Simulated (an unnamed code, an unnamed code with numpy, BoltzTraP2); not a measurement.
# LaAgS2 (invented, alpha-NaFeO2 type): polar coupling, polarons and model mobilities, part 2 of 2

Aim: how strongly do carriers in LaAgS2 (invented, alpha-NaFeO2 type) couple to the lattice, and what mobility can be expected? The cell was relaxed beforehand at this level; its volume lies 15.8 % under that of the starting entry.

unnamed code; DFT LDA, scalar-relativistic, plane waves, PAW.

So far. Step 4 (Deformation potentials): One per cent more volume, by uniform scaling, moves the gap of 1.85 eV by +26 meV. Step 5 (Zone-centre phonons and dielectric response): The ions raise the dielectric constant from 9.19 to 39, as means over the axes. At Γ itself the modes leave out the LO-TO term; with it the longitudinal polar modes lie above their transverse partners.

## (6) Polaron and mobility models (continued)

Parabolic valleys; elastic rates added, polar scattering with in-scattering (Rode's ladder). Holes at 300 K, model:

```
n = N_ionised (cm^-3)  mobility (cm²/Vs)  |S| (uV/K)  conductivity (S/cm)  power factor (uW/cm K²)
              1.00e15               57.8        1166              0.00927                   0.0126
              1.00e16               57.8         967               0.0926                   0.0867
              1.00e17               57.6         769                0.923                    0.546
              1.00e18               56.4         573                 9.04                     2.97
              1.00e19                 53         381                 84.9                     12.3
              1.00e20               49.9         202                  799                     32.6
```

Isotropic Froehlich model, one effective LO mode; binding, v, w, mass and radius near 0 K, while the mobility takes v and w at 300 K. Polarons, by row:

```
 carrier  Froehlich alpha  alpha hw (meV)  Feynman binding energy (meV)     v     w  model mass v²/w² (band masses)  radius (Å)  Hellwarth mobility at 300 K (cm²/Vs)
electron             1.51            44.3                          45.4  3.13  2.74                             1.3        27.6                                  30.2
    hole             1.45            42.4                          43.4  3.12  2.75                            1.28        29.6                                  41.1
```

300 K, model. Table of mobility by carriers; values in cm²/Vs:

```
carriers (cm^-3)  electron, mobility  hole, mobility
          1.0e15                45.2            57.8
          1.0e16                45.1            57.8
          1.0e17                  45            57.6
          1.0e18                44.1            56.4
          1.0e19                41.4              53
          1.0e20                38.9            49.9
```

Models at n = N_ionised = 1e16 cm^-3; no intervalley or optical deformation scattering. Electron mobility against temperature; values in cm²/Vs:

```
temperature (K)  Hellwarth polaron  acoustic  polar optical  impurity  total
            100                165     20800            665     94400    627
            150               69.4     11300            178     1.6e5    174
            200               45.8      7340           89.4     2.2e5   88.1
            300               30.2      4000           45.7     3.8e5   45.1
            400               24.3      2600           33.5     5.5e5     33
            500               21.1      1860             28     7.3e5   27.5
            700               17.4      1120           22.6     1.1e6     22
```

Models at n = N_ionised = 1e16 cm^-3; no intervalley or optical deformation scattering. The hole mobility by temperature; values in cm²/Vs:

```
temperature (K)  Hellwarth polaron  acoustic  polar optical  impurity  total
            100                225      5860            891     1.2e5    738
            150               94.6      3190            239     1.9e5    218
            200               62.4      2070            120     2.8e5    112
            300               41.1      1130           61.2     4.7e5   57.8
            400                 33       732           44.9     6.8e5   41.9
            500               28.6       524           37.5     9.1e5   34.5
            700               23.6       316           30.2     1.4e6   26.9
```

Formulas: α = (e²/4πε₀ħ)(1/ε∞ − 1/ε₀)√(m/2ħω) with the density-of-states mass of one valley; Feynman's variational v and w at temperature (Ōsaka), with Hellwarth's mobility on the conductivity mass; acoustic rate ∝ D² kT g(E)/C; Brooks–Herring impurities; elastic rates added at each energy, and the polar term solved with its in-scattering on Rode's ladder of energies E ± ħω; hydrogenic level 13.6 eV · m/ε₀² on the conductivity mass. The relaxation-time rows were computed again from the same inputs, since a first pass had left out the in-scattering and read low.

The models took:

| Property | Result |
| --- | --- |
| masses from | DFT LDA, scalar-relativistic, plane waves, PAW  |
| coupling from | DFT LDA, scalar-relativistic, plane waves, PAW  |
| ε∞ | 9.185  |
| ε static | 39  |
| LO energy | 29.27 meV, effective (Hellwarth-Biaggio B) |
| longitudinal modulus | 113 GPa |
| potential reference | deepest semicore band  |
| electron DOS mass | 0.711 m_e, one valley and band |
| electron conductivity mass | 0.612 m_e |
| electron valleys or bands | 6  |
| electron deformation potential | 2.17 eV (0.5 at least) |
| hole DOS mass | 0.651 m_e, one valley and band |
| hole conductivity mass | 0.476 m_e |
| hole valleys or bands | 6  |
| hole deformation potential | 4.95 eV (0.5 at least) |

## (7) Outcome

- electron polaron: α = 1.51, binding 45.4 meV, Hellwarth mobility (polar modes) 30.2 cm²/Vs at 300 K
- hole polaron: α = 1.45, binding 43.4 meV, Hellwarth mobility (polar modes) 41.1 cm²/Vs at 300 K
- electron mobility, model, 300 K, 1e17 cm⁻³: 45 cm²/Vs
- hole mobility, model, 300 K, 1e17 cm⁻³: 57.6 cm²/Vs
- electron hydrogenic level: 5.47 meV, effective-mass donor or acceptor, conductivity mass and static constant
- electron bohr radius: 33.7 Å
- hole hydrogenic level: 4.26 meV, effective-mass donor or acceptor, conductivity mass and static constant
- hole bohr radius: 43.3 Å
- Fröhlich estimate of the gap shift: -86.7 meV, zero-point, weak-coupling estimate
- Wannier exciton binding: 43.2, 2.4 meV, with eps_inf and with eps_static

What this shows: The relaxation-time mobilities include in-scattering, computed again from the inputs after a first pass without it. Both carriers couple with intermediate strength, and form large polarons of raised mass. The continuum model cannot tell whether a carrier traps itself on a few atoms, as holes do in many halides and oxides. Two models stand side by side: the polaron model dresses the carrier and counts polar modes alone, while the relaxation-time model keeps the bare mass and adds acoustic and impurity scattering, so their mobilities need not agree. Hellwarth's formula also reads low where kT is well under the phonon energy, by about 3kT/2ħω. For electrons at 300 K and 1e16 cm⁻³ the polar optical scattering limits the model's mobility. For holes at 300 K and 1e16 cm⁻³ the polar optical scattering limits the model's mobility. The pressure coefficient in the table follows from the strain along each axis, since pressure strains this cell unevenly. The masses differ strongly by direction, which one averaged mobility hides. These are closed-form models on parabolic, isotropic bands, good for trends. They leave out intervalley, optical deformation and piezoelectric scattering, so where polar coupling is weak the mobilities can be several times too high, for holes up to ten times. Semilocal functionals usually give gaps that are too small, and light masses that are too light along with them. Spin–orbit coupling is left out, which can shift and split bands of the heavier elements. The structure was built on a prototype and is not known to exist; its stability against other structures was not tested. Below cubic symmetry pressure strains the axes unequally, so the pressure coefficient is built from the potentials along the axes and differs from −a/B.

Wall times in the study that this comes from, which may hold more runs than are used here (unnamed code, LDA, LaAgS2, 4 atoms, k-mesh 9×9×9, cutoff 420 eV), all on 2 threads of Intel Xeon at 2.60GHz (Ice Lake), shared host:

| run | wall time |
| --- | --- |
| cell relaxation | 15 s |
| SCF and states at listed k-points, from a saved state | 9 s |
| DFPT phonons | 4.9 min |

[Launcher and loader lines and one remark on files are left out of these logs.]

[Logs are printed without paths, hosts, clocks, repeated set-up lines and the standing remarks that a program may print on its own settings, such as how far it seeks lower states.]

[Hosts, paths, dates, database ids (printed as entryN), source tags and the programs' standing remarks are cut or masked in the printed files.]
